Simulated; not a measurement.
# VO2 (1T sheet): Hubbard U and Hund's J by constrained RPA

How strongly is the local Coulomb interaction screened in VO2 (1T sheet)?

Method: non-magnetic LDA, then constrained RPA, plane waves, PAW.

## (1) Set-up

The cell holds 3 atoms: 1 V and 2 O. Cell: a = 2.785 Å, b = 2.785 Å, c = 28.557 Å, α = 90.0°, β = 90.0°, γ = 120.0°. Vacuum lies along c.

The structure was relaxed with LDA. The structure was generated from a model, not taken from a measurement. At the settings of the band run the largest force is still 0.06 eV/Å. The runs that relaxed it are not among those shown. The program's search for lower electronic states was switched off, so nothing shows that the state found is the lowest. The default PAW set here is soft_2. Its files were made with PBE. The Coulomb interaction is cut off across the vacuum.

## (2) LDA bands and orbital weights

This step: DFT, LDA, plane waves, PAW.

The input, input.yaml:

```yaml
crystal:
  lattice:
    - [0.0, 1.96919668, 1.96919668]
    - [1.96919668, -1.96919668, 0.0]
    - [16.48760825, 16.48760825, -16.48760825]
  atoms:
    - { symbol: V, position: [0.0, 0.0, 0.3217853089] }
    - { symbol: O, position: [0.3333333333, 0.6666666667, 0.3574402282] }
    - { symbol: O, position: [0.6666666667, 0.3333333333, 0.2861303897] }
  periodic: [true, true, false]
kpoints:
  mp_grid: { grid: [12, 12, 1] }
  band_path:
    path:
      - [0.0, 0.0, 0.0]
      - [0.5, 0.0, 0.0]
      - [0.33333333, 0.33333333, 0.0]
      - [0.0, 0.0, 0.0]
    npoints: 10
hamiltonian:
  xc: lda
scf:
  occupations: { method: gaussian, width: 0.08 }
  n_extra_bands: 19
  max_iter: 150
  lower_state_search: "off"
output:
  eigenvalues: true
  forces: true
  stress: true
  fatbands: true
  write_density: true
  write_potential: true
  elf: true
  volumetric_format: npy
```

The run is started by

```sh
$ dft run input.yaml --threads 4 --pin off --max-ram 14745MiB --backend cpu --events-out ev --progress --plain --runs-dir out
```

Numbers of over 12 decimals in the logs are rounded to 6 here.

The log of the run:

```text
scf.n_extra_bands = 19 over 13 filled bands (N_el = 25.0): the run solves 32 bands
Engine: dft, aarch64-unknown-linux-gnu
Pseudopotentials: kind: paw
Pseudopotential: V, paw, valence charge 13, recommended cutoff 420 eV (normal), V.paw
Pseudopotential: O, paw, valence charge 6, recommended cutoff 420 eV (normal), O.paw
Functional definition: SPW92
  exchange = slater_x
  correlation = pw_c
Crystal: 3 atoms, lattice volume = 191.804 Å³
Basis set: ecut = 420 eV, 3779 PW (Γ)
Bands: 32, of which v1, the nominal top of the filled ones, is band 13 counted from 1 (12 counted from 0)
Symmetry: 12 space group operations
Space group: P-3m1 (ITA 164), of the structure as read, at distance tolerance 5.8e-5 Å
k-points: 19 of 144
Non-local potential: V, projectors of the file, l = 0: 3, l = 1: 2, l = 2: 3, l = 3: 1
Non-local potential: O, projectors of the file, l = 0: 2, l = 1: 2, l = 2: 1
PAW form: soft (Blöchl's): semilocal exchange-correlation on the pseudo side does not see the compensation charge
PAW frozen core: V, regenerated for the run's functional, and the local potential with it (the file was generated under x = pbe(κ = 0.804, μ = 0.219515), c = pbe(β = 0.066725))
PAW frozen core: O, regenerated for the run's functional, and the local potential with it (the file was generated under x = pbe(κ = 0.804, μ = 0.219515), c = pbe(β = 0.066725))
PAW one-centre angular grid: V, 590 points (default); XC on 64 Gauss nodes
PAW one-centre angular grid: O, 110 points (default); XC on 64 Gauss nodes
Initial density: superposition of atomic densities (neutral atoms: chi_scale 0, normalization atom), corrected by the library's trained network
Initial wavefunctions: pseudopotential atomic-orbital guess
Functional: x = slater, c = lda
SCF iter   1: F=—  HF=-3972.561371 eV  |F-HF|=—  |Δ(HF+E_count)|=         —  Δρ=1.12e-2  dr2=2.31e-1  ethr=1.77e-3  ⟨swp⟩=10.4  Hψ=4423  notcnv=0  defer=145
preconditioner: auto → LDOS  [metal: Δε(μ)=0.060 eV  Ē_g=18.036 eV  σ=0.080 eV  W_gap=0.38  n_scr=16 (ndim 8)  ℏωp=11.1 eV  f_vac=0.825  D(μ)=4.00/eV (n_scr^D=16)  β→1.0]
SCF iter   2: F=—  HF=-3972.528417 eV  |F-HF|=—  |Δ(HF+E_count)|=   3.30e-2  Δρ=4.68e-3  dr2=3.21e-2  ethr=9.25e-4  ⟨swp⟩=3.8  Hψ=1088  notcnv=0  defer=261
SCF iter   3: F=—  HF=-3972.524656 eV  |F-HF|=—  |Δ(HF+E_count)|=   3.76e-3  Δρ=2.83e-3  dr2=1.40e-2  ethr=1.28e-4  ⟨swp⟩=3.1  Hψ=769  notcnv=0  defer=261
SCF iter   4: F=—  HF=-3972.522929 eV  |F-HF|=—  |Δ(HF+E_count)|=   1.73e-3  Δρ=3.91e-4  dr2=3.77e-4  ethr=5.58e-5  ⟨swp⟩=2.8  Hψ=604  notcnv=0  defer=261
SCF iter   5: F=—  HF=-3972.523149 eV  |F-HF|=—  |Δ(HF+E_count)|=   2.21e-4  Δρ=1.40e-4  dr2=3.92e-5  ethr=1.51e-6  ⟨swp⟩=3.7  Hψ=818  notcnv=0  defer=261
SCF iter   6: F=—  HF=-3972.523233 eV  |F-HF|=—  |Δ(HF+E_count)|=   8.35e-5  Δρ=2.46e-5  dr2=1.08e-6  ethr=1.57e-7  ⟨swp⟩=2.8  Hψ=642  notcnv=0  defer=261
SCF iter   7: F=-3972.523238 eV  HF=-3972.523237 eV  |F-HF|=1.26e-7  |Δ(HF+E_count)|=   4.49e-6  Δρ=6.24e-6  dr2=4.31e-8  ethr=4.00e-10  ⟨swp⟩=35.4  Hψ=8706  notcnv=0
SCF 1 converged in 7 iterations: F = -3972.523238 eV  dr2 = 4.31e-8
  greatest PAW one-centre occupation: 1.000 electrons in one spin orbital (limit 2), on the V atom at site 0 (counted from 0), in its partial waves of l = 0
NSCF: frozen V_eff on 31 k-points
WARN: The output density's exchange-correlation potential varies sharply where the density is thin. Do not read a vacuum level from v_tot or v_xc, or from such a field of the output density. On a cell that repeats whose density bears no net charge and no dipole along the vacuum's axis use v_es (v_loc + v_h of the components); under efield.dipole_correction with no amplitude use v_es + v_field, which holds any externa [...]
SCF converged after 7 iterations
Free energy (F): -3972.523238 eV
Harris-Foulkes:  -3972.523237 eV  (|F-HF|=1.26e-7)
Internal energy: -3972.511232 eV  (E = F + TS)
E sigma→0 (E₀):  -3972.517235 eV
Entropy (-TS):   -0.012006 eV (-4.002 meV/atom)
Fermi energy:    -6.676572 eV
--- Per-component energies (eV) ---
  E_band       = -668.928880
  E_kinetic    = 685.350070
  E_local      = -53680.065188  (includes V_loc(G=0)·N_el)
  E_nonlocal   = 54.536538
  E_hartree    = 26444.992229
  E_xc         = -274.522237
  E_vxc        = -351.592143  (∫ρ·V_xc dr)
  E_paw        = -1352.722849  (= ΣΔE_a)
  E_vpaw       = -267.145030  (= ΣTr[D̂ρ^β])
  E_aug_tail   = 0.005133  (compensation charges beyond the density's cutoff)
  E_ewald      = 24149.375079
  E_core_change = 0.539993  (= ΣΔE_core)
  E_smearing   = -0.012006  (= −TS)
  E_closure    = -0.000000  (closes the sum)
  Σ components = -3972.523238   (vs F -3972.523238, Δ=0.00e0)
--- Forces (eV/Å), atoms counted from 1 ---
  atom   1  V      0.00000000     0.00000000     0.00000000
  atom   2  O      0.03349214     0.03349214    -0.03349214
  atom   3  O     -0.03349214    -0.03349214     0.03349214
  max |Σ_I F_I| component: 2.78e-17 eV/Å
--- 2D stress c σ (N/m, compression-positive) ---
       -0.085768       0.042884      -0.042884
        0.042884      -0.085768      -0.042884
       -0.042884      -0.042884      -0.085768
  P = ½ c Tr σ = -0.1287 N/m
--- Band table (eV; the first three rows and the last of 19) ---
  k-point 0: bands = [... 9 lower, -9.9819, -9.1458, -9.1458, -7.0896, -7.0896, -5.3271, -2.7108, -2.7108, ... 15 higher]
  k-point 1: bands = [... 9 lower, -9.8014, -9.6065, -9.3832, -6.9527, -6.8510, -5.3313, -2.9231, -2.7413, ... 15 higher]
  k-point 2: bands = [... 9 lower, -10.6901, -9.8326, -9.3912, -6.7949, -6.4060, -5.3420, -3.3135, -2.7974, ... 15 higher]
  k-point 18: bands = [... 9 lower, -11.0100, -11.0100, -10.5743, -6.4947, -5.6511, -5.6511, -2.9141, -2.9141, ... 15 higher]
  ° read free of the cell's end (the report's vacuum.weakly_bound_levels)
```

Wall time 5.2 s (4 threads of Arm Neoverse V1, shared host); peak memory 0.51 GiB.

In the SCF lines HF is the Harris–Foulkes energy and dr2 the Hartree energy of the density residual, in eV; the loop may stop once dr2 is under the threshold and the program's other checks hold. Hψ counts applications of the Hamiltonian.

Electronic bands along the path, in eV, zero at the Fermi level:

```tsv
point	band 10	band 11	band 12	band 13	band 14	band 15	band 16	band 17
Γ	-3.31	-2.47	-2.47	-0.41	-0.41	1.35	3.97	3.97
halfway	-5.06	-3.51	-2.61	-0.08	0.62	1.31	3.22	3.87
M	-4.86	-3.53	-3.38	-0.34	0.77	1.22	4.00	4.11
halfway	-4.79	-4.32	-3.50	0.04	0.86	1.09	3.81	3.96
K	-4.33	-4.33	-3.90	0.18	1.03	1.03	3.76	3.76
halfway	-4.76	-4.24	-2.62	0.30	0.53	1.27	3.47	3.55
Γ	-3.31	-2.47	-2.47	-0.41	-0.41	1.35	3.97	3.97
```

Of the projections kept (V 3d, O 2p), the largest for each band there; the rest of the weight can lie on other orbitals:

```tsv
point	band 10	band 11	band 12	band 13	band 14	band 15	band 16	band 17
Γ	O 2p 0.99	O 2p 0.99	O 2p 0.99	V 3d 0.98	V 3d 0.98	V 3d 0.64	V 3d 0.57	V 3d 0.57
M	O 2p 0.65	O 2p 0.97	O 2p 0.97	V 3d 0.76	V 3d 1.00	V 3d 0.82	V 3d 0.63	V 3d 0.61
K	O 2p 0.73	O 2p 0.73	O 2p 0.97	V 3d 0.96	V 3d 0.74	V 3d 0.74	V 3d 0.64	V 3d 0.64
Γ	O 2p 0.99	O 2p 0.99	O 2p 0.99	V 3d 0.98	V 3d 0.98	V 3d 0.64	V 3d 0.57	V 3d 0.57
```

Electrostatic potential energy in the ca plane at fractional y = 0.000, with atoms of V within 0.2 Å of it. With pseudopotentials it is smooth inside the atoms' cores, unlike the true potential.

Ten even steps from '0' (-37 eV) to '9' (0 eV), each cell a mean:
```
99999999999999999999840000489999999999999999
99999999999999999999862002689999999999999999
99999999999999999999876446789999999999999999
99999999999999999999887777889999999999999999
99999999999999999999887667889999999999999999
99999999999999999999873114789999999999999999
99999999999999999999850000589999999999999999
99999999999999999999830100489999999999999999
```
Columns run along c (16.0 Å, from fractional 0.02 to 0.58 of the cell; values clipped at the 3rd and 97th percentile), rows up along a (2.8 Å). Atoms in or near the plane, at fractional coordinates: V at (0.32, 0.00).

Valence density in the ca plane at fractional y = 0.000, with atoms of V within 0.2 Å of it. It is the smooth field of the valence electrons, not physical close to the nuclei.

Ten steps, logarithmic in the rise over the least value, from '0' (0 e/Å³) to '9' (14 e/Å³), each cell a mean:
```
00000000000000000000137996310000000000000000
00000000000000000001225664211000000000000000
00000000000000000001233333321000000000000000
00000000000000000002333223332000000000000000
00000000000000000002333223331000000000000000
00000000000000000001234553321000000000000000
00000000000000000000136886210000000000000000
00000000000000000000138997310000000000000000
```
Columns run along c (16.0 Å, from fractional 0.02 to 0.58 of the cell), rows up along a (2.8 Å). Atoms in or near the plane, at fractional coordinates: V at (0.32, 0.00).

## (3) Constrained RPA: V t2g, bands v1 to c2, 6×6×1 mesh, medium accuracy

Constrained RPA screens the interaction with every transition except those inside the target bands, which a later many-body model would treat itself.

This step: constrained RPA on LDA, plane waves, PAW.

input.yaml, the sections that differ from step 2:

```yaml
kpoints:
  mp_grid: { grid: [12, 12, 1] }
output:
  crpa:
    kmesh: [6, 6, 1]
    target_bands: [v1, c2]
    projections: [{ species: V, l: d, shell: 3, orbitals: [dxz, dyz, dxy] }]
  local_orbitals:
    kmesh: [12, 12, 1]
    orbitals: [{ species: V, l: d, shell: 3, orbitals: [dxz, dyz, dxy] }]
    window: { bands: [v1, c2] }
    seedname: lo
# crystal, hamiltonian, scf: as in step 2
```

The log of the run:

```text
[...]
Crystal: 3 atoms, lattice volume = 191.804 Å³
Basis set: ecut = 420 eV, 3779 PW (Γ)
Bands: 32, of which v1, the nominal top of the filled ones, is band 13 counted from 1 (12 counted from 0)
Symmetry: 12 space group operations
[...]
k-points: 19 of 144
[...]
SCF iter   1: F=—  HF=-3972.561456 eV  |F-HF|=—  |Δ(HF+E_count)|=         —  Δρ=1.12e-2  dr2=2.31e-1  ethr=1.77e-3  ⟨swp⟩=10.4  Hψ=4423  notcnv=0  defer=145
[...]
SCF iter   7: F=-3972.523238 eV  HF=-3972.523237 eV  |F-HF|=1.27e-7  |Δ(HF+E_count)|=   4.50e-6  Δρ=6.14e-6  dr2=4.13e-8  ethr=4.00e-10  ⟨swp⟩=23.6  Hψ=6339  notcnv=0
SCF 1 converged in 7 iterations: F = -3972.523238 eV  dr2 = 4.13e-8
[...]
NSCF: frozen V_eff on 22 k-points
[...]
cRPA screening: q 1/36
cRPA screening: q 2/36
cRPA screening: q 8/36 (q-point 3)
cRPA screening: q 14/36 (q-point 4)
cRPA screening: q 17/36 (q-point 8)
cRPA screening: q 23/36 (q-point 9)
cRPA screening: q 35/36 (q-point 15)
SCF converged after 7 iterations
Free energy (F): -3972.523238 eV
[...]
Internal energy: -3972.511232 eV  (E = F + TS)
E sigma→0 (E₀):  -3972.517235 eV
Entropy (-TS):   -0.012006 eV (-4.002 meV/atom)
Fermi energy:    -6.676572 eV
[...]
--- Band table (eV; the first three rows and the last of 19) ---
  k-point 0: bands = [... 9 lower, -9.9819, -9.1458, -9.1458, -7.0896, -7.0896, -5.3271, -2.7108, -2.7108, ... 15 higher]
  k-point 1: bands = [... 9 lower, -9.8014, -9.6065, -9.3832, -6.9527, -6.8510, -5.3313, -2.9231, -2.7413, ... 15 higher]
  k-point 2: bands = [... 9 lower, -10.6901, -9.8326, -9.3912, -6.7949, -6.4060, -5.3420, -3.3135, -2.7974, ... 15 higher]
  k-point 18: bands = [... 9 lower, -11.0100, -11.0100, -10.5743, -6.4947, -5.6511, -5.6511, -2.9141, -2.9141, ... 15 higher]
  the weakly bound empty levels are not read free of the cell's end (no_gap_told)
--- cRPA (band scheme, projected local orbitals): target bands 13..15 (1-based), 3 Wannier function(s), 6×6×1 mesh, 30 bands' worth read of 35 solved, ecut_chi 136.0 eV, v(q+G=0) probe_charge, pair densities all_electron ---
  bands read: the sum over 30 bands ends inside a degenerate multiplet in 2 slots, whose members it reads at an even weight; the widest, k=14: bands 30 to 31 (counted from 1) at 1/2 each
  χ-basis size per q: N_G = 682..721
  window electrons = 1.0000, filled by tetrahedron_uncorrected; constrained ε̄⁻¹(q = 0, 0) head = 0.676230; min gauge Gram eig = 0.6259
  Kanamori averages over each shell's own Wannier functions (sites counted from 0, functions from 1):
    Site 0, 3D, 3 of 5 d orbitals (Wannier functions 1, 2, 3; wannier90's mr 2, 3, 5):
      screened: U = 4.2272 eV, U' = 3.3754 eV, J = 0.4105 eV
      screened, to within: U = 1.1e-2 eV, U' = 1.1e-2 eV, J = 6.6e-4 eV
      bare: V = 16.2028 eV, V' = 15.0055 eV, J = 0.5580 eV
  Hermiticity witness max|P − P†| over intra, direct and exchange elements: 5.33e-15 eV (screened), 4.71e-17 eV (bare)
  Reality witness max|Im| over intra, direct and exchange elements: 6.10e-17 eV (screened), 5.00e-17 eV (bare)
```

Elapsed: 45 s, on 4 threads; peak memory 1.3 GiB; 2.8 min of CPU time.

This step gave:

| Item | Value |
| --- | --- |
| U | 4.227 eV |
| U prime (inter-orbital) | 3.375 eV |
| J | 0.4105 eV |
| bare V | 16.20 eV |
| bare J | 0.5580 eV |
| stated bound on U | 0.01004 eV |
| U over bare V | 0.2609 |
| electrons in the window | 1.0000 |
| head of the constrained inverse dielectric matrix | 0.6762 |
| least eigenvalue of the projection's overlap | 0.6259 |
| target functions | 3 |
| bands in the sums | 30 |
| r.m.s. miss of the model bands | 6.00e-4 eV |
| width of the target bands | 1.762 eV |
| weight of the projected orbitals in the window | 0.8093 |

On the V t2g shell, screening brings the on-site interaction from 16.2 eV down to U = 4.23 eV.

Kanamori averages over each shell's functions. Crpa shells, by row:

```tsv
site	element	shell	orbitals	U (eV)	U' (eV)	J (eV)	bare V (eV)	bare V' (eV)	bare J (eV)	bound on U (eV)
1	V	3D	3	4.227	3.375	0.4105	16.2	15.01	0.558	0.01004
```

Density-density elements U_iijj, eV. U matrix, by row:

```tsv
orbital	V1 dxz	V1 dyz	V1 dxy
V1 dxz	4.227	3.375	3.375
V1 dyz	3.375	4.227	3.375
V1 dxy	3.375	3.375	4.227
```

Exchange elements U_ijji, eV. J matrix, by row:

```tsv
orbital	V1 dxz	V1 dyz	V1 dxy
V1 dxz	-	0.411	0.411
V1 dyz	0.411	-	0.411
V1 dxy	0.411	0.411	-
```

Projected local orbitals of the target window. The electronic bands at the labelled points (eV, zero at the Fermi level; # counts the bands kept):

```tsv
point	#1	#2	#3
Γ	-0.41	-0.41	1.35
halfway	-0.08	0.62	1.31
M	-0.34	0.77	1.22
halfway	0.04	0.86	1.09
K	0.18	1.03	1.03
halfway	0.30	0.53	1.27
Γ	-0.41	-0.41	1.35
```

The same for Kohn-Sham, solved directly:

```tsv
point	#1	#2	#3
Γ	-0.41	-0.41	1.35
M	-0.34	0.77	1.22
K	0.18	1.03	1.03
Γ	-0.41	-0.41	1.35
```

The first set of electronic bands as a text plot (rows in eV):

```
    1.3 |*************                                ***********
    1.2 |             *********                     **
    1.2 |                      ****               **
    1.1 |                          **
    1.0 |                            ********  ***
    0.9 |                            ***     **
    0.9 |                          **          ***
    0.8 |             *************
    0.7 |           **                            **
    0.7 |         **
    0.6 |
    0.5 |                                           **
    0.4 |       **
    0.4 |                                      *****  ***
    0.3 |                                    **     **
    0.2 |     **                      *******         ***
    0.1 |                           **                   **
    0.1 |                          *
    0.0 |
   -0.1 |   **  ******            *                        **
   -0.2 |     **      **        **                         **
   -0.2 |   **          **     *
   -0.3 | **              **  *                              ***
   -0.4 |***                **                                  *
         Γ                   M           K                      Γ
```

Onsite levels, by row:

```tsv
orbital	level less Fermi level (eV)
V1 dxz	0.6249
V1 dyz	0.6249
V1 dxy	0.6249
```

Largest distinct elements between sites. Hoppings, by row:

```tsv
from	to	cell	distance (Å)	t (eV)
V1 dyz	V1 dyz	1 0 0	2.785	-0.2364
V1 dxz	V1 dxy	1 0 0	2.785	-0.1581
V1 dyz	V1 dyz	2 0 0	5.57	-0.0741
V1 dxy	V1 dxy	-1 0 0	2.785	0.0697
V1 dxz	V1 dxy	0 -1 0	2.785	-0.0523
V1 dxz	V1 dxy	-1 -2 0	4.824	0.0155
V1 dxy	V1 dxy	1 2 0	4.824	-0.0109
V1 dxy	V1 dxy	0 3 0	8.355	-0.0095
V1 dxz	V1 dxy	-3 -2 0	7.368	-0.009
V1 dxy	V1 dyz	2 2 0	5.57	0.008
V1 dxz	V1 dxy	1 -1 0	4.824	0.0062
V1 dxz	V1 dxz	4 4 0	11.14	-0.0044
```

[end of part 1 of 3]

[Paths, hosts, dates, memory and timing lines, banners, echoed tables and standing remarks are left out of the program output.]

[Logs are printed without paths, hosts, clocks, repeated set-up lines and the standing remarks that a program may print on its own settings, such as how far it seeks lower states.]

[Runs of the session that timed out or met a known fault of the program may be left out.]

[Hosts, paths, dates, database ids (printed as entryN), source tags and the programs' standing remarks are cut or masked in the printed files.]
